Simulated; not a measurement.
**Zn2SeS ([001] superlattice of 1 + 1 monolayers, cell built by hand): band edges, effective masses and transport**

How do electrons and holes move in Zn2SeS ([001] superlattice of 1 + 1 monolayers, cell built by hand)? Find the band edges, their curvature and the transport coefficients against doping.

Main program and level: unnamed code; DFT r2SCAN, scalar-relativistic, plane waves, PAW; PAW set soft_1.

The structure was built from a prototype and need not be the compound's stable phase.

## (1) The starting structure

It takes space group P-4m2 (No. 115, tetragonal). The conventional cell has a = 3.917 Å, b = 3.917 Å, c = 5.540 Å, α = 90.00°, β = 90.00°, γ = 90.00°. Nearest to Zn lie 2 S at 2.40 Å and 2 Se at 2.40 Å. Nearest to Se lie 4 Zn at 2.40 Å. Nearest to S lie 4 Zn at 2.40 Å. Farther neighbours and most contacts between anions are not listed.

## (2) A first look on a coarse mesh

A cheap first run: it tells metal from semiconductor and sets the mesh and the occupations of what follows.

Input file input.yaml:

```yaml
crystal:
  lattice:
    - [3.917372, 0.0, 0.0]
    - [0.0, 3.917372, 0.0]
    - [0.0, 0.0, 5.54]
  atoms:
    - { symbol: Zn, position: [0.5, 0.0, 0.75] }
    - { symbol: Se, position: [0.5, 0.5, 0.0] }
    - { symbol: Zn, position: [0.0, 0.5, 0.25] }
    - { symbol: S, position: [0.0, 0.0, 0.5] }
kpoints:
  mp_grid: { grid: [6, 6, 4] }
hamiltonian:
  xc: r2scan
  pseudopotentials: { kind: paw, paw: { folder: soft_1 } }
scf:
  occupations: { method: gaussian, width: 0.1 }
output:
  forces: true
  stress: true
  eigenvalues: true
```

Run with:

```
$ dft run input.yaml --threads 4 --pin off --max-ram 9216MiB --backend cpu --events-out ev --progress --plain --runs-dir out
```

Numbers of over 12 decimals in the logs are rounded to 6 here.

The program printed:

```text
Engine: dft, x86_64-unknown-linux-gnu
Pseudopotentials: kind: paw
Pseudopotential: Zn, paw, valence charge 12, recommended cutoff 500 eV (meta_gga), soft_1/Zn.paw
Pseudopotential: Se, paw, valence charge 16, recommended cutoff 500 eV (meta_gga), soft_1/Se.paw
Pseudopotential: S, paw, valence charge 6, recommended cutoff 500 eV (meta_gga), soft_1/S.paw
Functional definition: r2SCAN
  parameter k0 = 0.174
  parameter k1 = 0.065
  parameter a1 = 4.9479
  exchange = r2scan_x(k0 = k0, k1 = k1, a1 = a1)
  correlation = r2scan_c
Crystal: 4 atoms, lattice volume = 85.016 Å³
Basis set: ecut = 500 eV, 2173 PW (Γ), exchange–correlation on 120×120×180 points (64 copies of the dense FFT grid, shifted against one another)
Bands: 28, of which v1, the nominal top of the filled ones, is band 23 counted from 1 (22 counted from 0)
Symmetry: 8 space group operations
Space group: P-4m2 (ITA 115), of the structure as read, at distance tolerance 4.4e-5 Å
k-points: 30 of 144 (time reversal used)
Non-local potential: Zn, projectors of the file, l = 0: 2, l = 1: 2, l = 2: 3, l = 3: 1
Non-local potential: Se, projectors of the file, l = 0: 2, l = 1: 2, l = 2: 3, l = 3: 1
Non-local potential: S, projectors of the file, l = 0: 2, l = 1: 2, l = 2: 1
PAW form: soft (Blöchl's): semilocal exchange-correlation on the pseudo side does not see the compensation charge
PAW frozen core: Zn, regenerated for the run's functional (the file was generated under x = pbe(κ = 0.804, μ = 0.219515), c = pbe(β = 0.066725))
PAW frozen core: Se, regenerated for the run's functional (the file was generated under x = pbe(κ = 0.804, μ = 0.219515), c = pbe(β = 0.066725))
PAW frozen core: S, regenerated for the run's functional (the file was generated under x = pbe(κ = 0.804, μ = 0.219515), c = pbe(β = 0.066725))
PAW one-centre angular grid: Zn, 590 points (default); XC on 160 Gauss nodes
PAW one-centre angular grid: Se, 590 points (default); XC on 160 Gauss nodes
PAW one-centre angular grid: S, 302 points (default); XC on 160 Gauss nodes
Initial density: superposition of atomic densities (chi_scale 0.1, normalization cell, long waves kept (reshape's long-wave potential 0.02 eV rms))
Initial wavefunctions: pseudopotential atomic-orbital guess
Functional: x = r2scan, c = r2scan; τ floored in thin density (d = 2e-4 eV/Å³)
SCF iter   1: F=—  HF=-13039.369374 eV  |F-HF|=—  |Δ(HF+E_count)|=         —  Δρ=6.66e-2  dr2=2.26e0  dr2_τ=2.07e-2  ethr=3.10e-3  ⟨swp⟩=6.4  Hψ=4176  notcnv=0
preconditioner: auto → Resta (q_TF=auto, 2.463 Å⁻¹)  ε∞=4.8  [insulator: Δε(μ)=2.032 eV  Ē_g=12.358 eV  σ=0.100 eV  W_gap=1.00  n_scr=20 (ndim 8)  ℏωp=24.2 eV  f_vac=0.015  D(μ)=0.00/eV (n_scr^D=0)  ε∞_Penn≈4.8]
SCF iter   2: F=—  HF=-13038.920833 eV  |F-HF|=—  |Δ(HF+E_count)|=   4.49e-1  Δρ=1.95e-2  dr2=2.62e-1  dr2_τ=4.59e-3  ethr=3.10e-3  ⟨swp⟩=2.5  Hψ=1699  notcnv=0  defer=30
SCF iter   3: F=—  HF=-13038.875941 eV  |F-HF|=—  |Δ(HF+E_count)|=   4.49e-2  Δρ=1.39e-2  dr2=1.12e-1  dr2_τ=9.84e-4  ethr=5.69e-4  ⟨swp⟩=2.1  Hψ=1653  notcnv=0
automatic band count: iteration 3 solves 27 bands in place of 28: the levels show a gap, and the empty bands left out lie too high to hold charge; the band table lists the bands solved (type scf.n_extra_bands for more)
SCF iter   4: F=—  HF=-13038.870955 eV  |F-HF|=—  |Δ(HF+E_count)|=   4.99e-3  Δρ=4.47e-3  dr2=1.15e-2  dr2_τ=1.16e-4  ethr=2.44e-4  ⟨swp⟩=2.1  Hψ=1412  notcnv=0
SCF iter   5: F=—  HF=-13038.874343 eV  |F-HF|=—  |Δ(HF+E_count)|=   3.39e-3  Δρ=9.82e-4  dr2=6.99e-4  dr2_τ=6.44e-5  ethr=2.50e-5  ⟨swp⟩=2.6  Hψ=1726  notcnv=0
SCF iter   6: F=—  HF=-13038.874359 eV  |F-HF|=—  |Δ(HF+E_count)|=   1.59e-5  Δρ=4.95e-4  dr2=1.29e-4  dr2_τ=1.78e-6  ethr=1.52e-6  ⟨swp⟩=2.0  Hψ=1499  notcnv=0
SCF iter   7: F=—  HF=-13038.874421 eV  |F-HF|=—  |Δ(HF+E_count)|=   6.21e-5  Δρ=1.79e-4  dr2=2.45e-5  dr2_τ=3.26e-7  ethr=2.80e-7  ⟨swp⟩=2.0  Hψ=1496  notcnv=0
SCF iter   8: F=—  HF=-13038.874417 eV  |F-HF|=—  |Δ(HF+E_count)|=   4.14e-6  Δρ=7.76e-5  dr2=2.13e-6  dr2_τ=2.85e-8  ethr=5.32e-8  ⟨swp⟩=2.0  Hψ=1500  notcnv=0
SCF iter   9: F=-13038.874418 eV  HF=-13038.874418 eV  |F-HF|=2.53e-8  |Δ(HF+E_count)|=   1.39e-6  Δρ=1.34e-5  dr2=8.67e-8  dr2_τ=4.28e-9  ethr=2.17e-10  ⟨swp⟩=4.3  Hψ=4063  notcnv=0
SCF 1 converged in 9 iterations: F = -13038.874418 eV  dr2 = 8.67e-8
  greatest PAW one-centre occupation: 1.000 electrons in one spin orbital (limit 2), on the Se atom at site 1 (counted from 0), in its partial waves of l = 2
SCF converged after 9 iterations
Free energy (F): -13038.874418 eV
Harris-Foulkes:  -13038.874418 eV  (|F-HF|=2.53e-8)
Internal energy: -13038.874418 eV  (E = F + TS)
E sigma→0 (E₀):  -13038.874418 eV
Fermi energy:    6.993821 eV
--- Per-component energies (eV) ---
  E_band       = -412.512856
  E_kinetic    = 508.482992
  E_local      = -7358.475679  (includes V_loc(G=0)·N_el)
  E_nonlocal   = 1333.331491
  E_hartree    = 3230.734217
  E_xc         = -304.328845
  E_vxc        = -288.478546  (∫ρ·V_xc dr)
  E_paw        = -6591.565703  (= ΣΔE_a)
  E_vpaw       = -1083.054852  (= ΣTr[D̂ρ^β])
  E_aug_tail   = 0.000140  (compensation charges beyond the density's cutoff)
  E_vtau       = 14.201384  (kinetic-family band-sum trace: ∫τ·v_τ [+ j·A + Jᵃ·Aᵃ] dr)
  E_ewald      = -3854.813271
  E_core_change = -2.239760  (= ΣΔE_core)
  E_smearing   = -0.000000  (= −TS)
  E_closure    = 0.000000  (closes the sum)
  Σ components = -13038.874418   (vs F -13038.874418, Δ=0.00e0)
--- Forces (eV/Å), atoms counted from 1 ---
  atom   1  Zn     0.00000000     0.00000000    -0.71135900
  atom   2  Se     0.00000000     0.00000000     0.00000000
  atom   3  Zn     0.00000000     0.00000000     0.71135900
  atom   4  S      0.00000000     0.00000000     0.00000000
  max |Σ_I F_I| component: 1.30e-18 eV/Å
--- Stress (GPa, compression-positive) ---
       -0.129933       0.000000      -0.000000
        0.000000      -0.129933       0.000000
       -0.000000       0.000000      -0.273488
  P = ⅓ Tr σ = -0.1778 GPa (-1.778 kbar)
--- Band table (eV; the first three rows and the last of 30) ---
  k-point 0: bands = [... 19 lower, 3.6194, 5.8573, 5.8737, 5.8737, 8.1108, 9.4058, 10.0456, 12.4761]
  k-point 1: bands = [... 19 lower, 3.8913, 4.7375, 5.4567, 5.4567, 9.3395, 9.7111, 10.3340, 11.7181]
  k-point 2: bands = [... 19 lower, 4.5059, 4.5059, 4.7123, 4.7123, 10.4497, 10.4916, 10.5927, 10.7491]
  k-point 29: bands = [... 19 lower, 3.0704, 3.0704, 3.1263, 3.1283, 11.5246, 12.0860, 12.1493, 12.1493]
```

Elapsed: 11 s, on 4 threads of Intel Xeon at 2.50GHz (Skylake/Cascade Lake), shared host; peak memory 0.55 GiB.

In the SCF lines HF is the Harris–Foulkes energy and dr2 the Hartree energy of the density residual, in eV; the loop may stop once dr2 is under the threshold and the program's other checks hold. Hψ counts applications of the Hamiltonian.

This step gave:

| Item | Value |
| --- | --- |
| free energy | -13038.8744 eV |
| pressure | -0.1778 GPa |
| energy per atom | -3259.7186 eV |
| volume per atom | 21.25 Å³/atom |
| VBM k | 0, 0, 0 |
| CBM k | 0, 0, 0 |
| gap on the ground-state mesh | 2.237 eV |
| direct gap on the ground-state mesh | 2.237 eV |

Force by atom:

| atom | x (eV/Å) | y (eV/Å) | z (eV/Å) | size |
| --- | --- | --- | --- | --- |
| Zn1 | 0.000 | 0.000 | -0.711 | 0.711 |
| Se2 | 0.000 | 0.000 | 0.000 | 0.000 |
| Zn3 | 0.000 | 0.000 | 0.711 | 0.711 |
| S4 | 0.000 | 0.000 | 0.000 | 0.000 |

The cell starts near rest (-0.2 GPa), and the mesh shows a gap of 2.24 eV.

## (3) Rough relaxation

The start is far from rest, so a rough relaxation on the coarse mesh comes first.

input.yaml: that of step 2 with these lines changed.

```diff
@@ -21 +21,6 @@
   eigenvalues: true
+relax:
+  adjacent_minimum: "off"
+  f_tol: 0.05
+  max_steps: 80
+  cell: { stress_tol: 0.5 }
```

The program printed:

```text
[...]
Crystal: 4 atoms, lattice volume = 85.016 Å³
Basis set: ecut = 500 eV, 2173 PW (Γ), exchange–correlation on 120×120×180 points (64 copies of the dense FFT grid, shifted against one another)
Bands: 28, of which v1, the nominal top of the filled ones, is band 23 counted from 1 (22 counted from 0)
Symmetry: 8 space group operations
[...]
k-points: 30 of 144 (time reversal used)
[...]
SCF iter   1: F=—  HF=-13039.369374 eV  |F-HF|=—  |Δ(HF+E_count)|=         —  Δρ=6.66e-2  dr2=2.26e0  dr2_τ=2.07e-2  ethr=3.10e-3  ⟨swp⟩=6.4  Hψ=4176  notcnv=0
[...]
SCF iter   9: F=-13038.874418 eV  HF=-13038.874418 eV  |F-HF|=2.55e-8  |Δ(HF+E_count)|=   1.39e-6  Δρ=1.34e-5  dr2=8.74e-8  dr2_τ=4.29e-9  ethr=2.17e-10  ⟨swp⟩=10.7  Hψ=5098  notcnv=0
SCF 1 converged in 9 iterations: F = -13038.874418 eV  dr2 = 8.74e-8
[...]
relax step   1: F+E_penalty+E_count = -13038.87441826 eV  Δ(F+E_penalty+E_count) = +0.000e0 eV  max|allowed force component| = 7.114e-1 eV/Å  Δτ_max = 0.0000 Å  P = -0.178 GPa  Ω = 85.016 Å³  (9 SCF iters, dr2 threshold 1.00e-7 eV, accepted)
Crystal: 4 atoms, lattice volume = 84.865 Å³
Basis set: ecut = 500 eV, 2165 PW (Γ), exchange–correlation on 120×120×180 points (64 copies of the dense FFT grid, shifted against one another)
[...]
iter 1 solved again at ethr=3.92e-5 eV; its pass at ethr=3.10e-3 eV (dr2=1.80e-2 eV) is discarded
[...]
SCF iter   8: F=-13038.920242 eV  HF=-13038.920242 eV  |F-HF|=8.53e-9  |Δ(HF+E_count)|=   1.01e-7  Δρ=6.54e-6  dr2=3.78e-8  dr2_τ=1.25e-9  ethr=8.70e-10  ⟨swp⟩=6.9  Hψ=4087  notcnv=0
SCF 2 converged in 8 iterations: F = -13038.920242 eV  dr2 = 3.78e-8
relax step   2: F+E_penalty+E_count = -13038.92024249 eV  Δ(F+E_penalty+E_count) = -4.582e-2 eV  max|allowed force component| = 2.243e-1 eV/Å  Δτ_max = 0.0488 Å  P = -0.273 GPa  Ω = 84.865 Å³  energy of the carried Pulay correction = +4.378e-5 eV  (8 SCF iters, dr2 threshold 4.00e-7 eV, accepted)
Crystal: 4 atoms, lattice volume = 84.403 Å³
Basis set: ecut = 500 eV, 2157 PW (Γ), exchange–correlation on 120×120×180 points (64 copies of the dense FFT grid, shifted against one another)
[...]
SCF iter   7: F=-13038.925807 eV  HF=-13038.925807 eV  |F-HF|=4.01e-8  |Δ(HF+E_count)|=   4.56e-7  Δρ=1.32e-5  dr2=1.45e-7  dr2_τ=1.93e-9  ethr=8.70e-10  ⟨swp⟩=6.9  Hψ=4260  notcnv=0
SCF 3 converged in 7 iterations: F = -13038.925807 eV  dr2 = 1.45e-7
relax step   3: F+E_penalty+E_count = -13038.92580687 eV  Δ(F+E_penalty+E_count) = -5.564e-3 eV  max|allowed force component| = 4.210e-3 eV/Å  Δτ_max = 0.0231 Å  P = +0.056 GPa  Ω = 84.403 Å³  energy of the carried Pulay correction = +1.784e-4 eV  (7 SCF iters, dr2 threshold 4.00e-7 eV, accepted)
[...]
SCF iter   5: F=-13038.925622 eV  HF=-13038.925622 eV  |F-HF|=1.09e-11  |Δ(HF+E_count)|=   1.09e-9  Δρ=4.74e-7  dr2=4.66e-10  dr2_τ=8.95e-12  ethr=8.70e-12  ⟨swp⟩=5.2  Hψ=3247  notcnv=0
SCF 4 converged in 5 iterations: F = -13038.925622 eV  dr2 = 4.66e-10
relax step   4: F+E_penalty+E_count = -13038.92562183 eV  Δ(F+E_penalty+E_count) = +1.850e-4 eV  max|allowed force component| = 4.071e-3 eV/Å  Δτ_max = 0.0000 Å  P = +0.054 GPa  Ω = 84.403 Å³  stress off target by 6.82e-2 GPa  SCF on the basis re-selected at this cell (its energy is not comparable with the rows above)  (5 SCF iters)
basis re-selected at this cell: Δ(F+E_penalty+E_count) = +1.850e-4 eV, ΔP = -0.003 GPa vs the last step (what re-selecting the basis moved, of the pressure what is left beyond the Pulay correction that the steps carried, after the strain that the cell walked since its last selection, with what the two solves' SCF thresholds leave and, on support functions, any second-order correction that the steps lacked; it is no m [...]
SCF converged after 5 iterations
Free energy (F): -13038.925622 eV
[...]
Internal energy: -13038.925622 eV  (E = F + TS)
E sigma→0 (E₀):  -13038.925622 eV
Fermi energy:    7.100250 eV
[...]
--- Forces (eV/Å), atoms counted from 1 ---
  atom   1  Zn    -0.00000000    -0.00000000     0.00407065
  atom   2  Se     0.00000000     0.00000000    -0.00000000
  atom   3  Zn     0.00000000     0.00000000    -0.00407065
  atom   4  S      0.00000000     0.00000000    -0.00000000
  max |Σ_I F_I| component: 7.81e-17 eV/Å
--- Stress (GPa, compression-positive) ---
        0.068223      -0.000000      -0.000000
       -0.000000       0.068223      -0.000000
       -0.000000      -0.000000       0.024182
  P = ⅓ Tr σ = 0.0535 GPa (0.535 kbar)
--- Band table (eV; the first three rows and the last of 30) ---
  k-point 0: bands = [... 19 lower, 3.6398, 5.9495, 6.0178, 6.0178, 8.1795, 9.5344, 10.1043, 12.5637, ... 1 higher]
  k-point 1: bands = [... 19 lower, 3.8954, 4.8261, 5.6150, 5.6150, 9.3495, 9.9105, 10.3752, 11.8500, ... 1 higher]
  k-point 2: bands = [... 19 lower, 4.3388, 4.3388, 5.0401, 5.0401, 10.3936, 10.4615, 10.8649, 10.9584, ... 1 higher]
  k-point 29: bands = [... 19 lower, 3.0711, 3.1498, 3.1498, 3.2841, 11.8660, 11.9313, 12.2656, 12.2656, ... 1 higher]
--- Relaxed structure (3 steps of the walk, 3 accepted, 1 SCFs on fresh bases) ---
  F+E_penalty+E_count = -13038.92562183 eV   max|allowed force component| = 4.071e-3 eV/Å   (the final SCF, on the basis selected at the relaxed cell)
  cell:  # Å, volume = 84.4028 Å³
    - [3.907929, 0, 0]
    - [0, 3.907929, 0.0]
    - [0, 0.0, 5.526669]
  atoms:
    - { symbol: Zn, position: [0.5, 0, 0.737035] }
    - { symbol: Se, position: [0.5, 0.5, 3.1312698122325035e-19] }
    - { symbol: Zn, position: [0, 0.5, 0.262965] }
    - { symbol: S, position: [0, 0, 0.500000] }
```

It took 36 s on 4 threads; peak memory 0.58 GiB; 2.2 min of CPU time.

The steps of the relaxation:

```csv
step,energy less that of the first step (eV),largest force component (eV/Å),pressure (GPa),volume (Å³)
1,0.0000,0.7114,-0.18,85.02
2,-0.0458,0.2243,-0.27,84.86
3,-0.0514,0.0042,0.06,84.40
4*,-0.0512,0.0041,0.05,84.40
```

Relaxation steps marked * repeat the geometry before them on a plane-wave basis chosen anew for their cell, so energy and pressure can jump there.

Forces are held to the 8 operations that the run works with; a distortion that breaks them can't arise in this run.

```
conventional cell, symmetrised  before  after  change
                         a (Å)   3.917  3.908  -0.2 %
                         b (Å)   3.917  3.908  -0.2 %
                         c (Å)   5.540  5.527  -0.2 %
              volume (Å³/atom)   21.25  21.10  -0.7 %
```

The atoms that moved most (Å, as changes of fractional coordinates times the final cell):

| atom | dx | dy | dz | length |
| --- | --- | --- | --- | --- |
| Zn3 | 0.000 | 0.000 | 0.072 | 0.072 |
| Zn1 | 0.000 | 0.000 | -0.072 | 0.072 |

The relaxed structure:

```xyz
4
Lattice="3.9079 0.0000 0.0000 0.0000 3.9079 0.0000 0.0000 0.0000 5.5267" Properties=species:S:1:pos:R:3 pbc="T T T"
Zn    1.9540    0.0000    4.0733
Se    1.9540    1.9540    0.0000
Zn    0.0000    1.9540    1.4533
S     0.0000    0.0000    2.7633
```

Numbers from this step:

* free energy: -13038.9256 eV
* pressure: 0.05354 GPa
* energy per atom: -3259.7314 eV
* volume per atom: 21.10 Å³/atom
* gap on the ground-state mesh: 2.162 eV
* direct gap on the ground-state mesh: 2.162 eV

The relaxation ends with a largest force component of 0.0041 eV/Å and a pressure of 0.05 GPa.

(Continued in part 2 of 3.)

[Launcher and loader lines and one remark on files are left out of these logs.]

[Logs are printed without paths, hosts, clocks, repeated set-up lines and the standing remarks that a program may print on its own settings, such as how far it seeks lower states.]

[Hosts, paths, dates, database ids (printed as entryN), source tags and the programs' standing remarks are cut or masked in the printed files.]
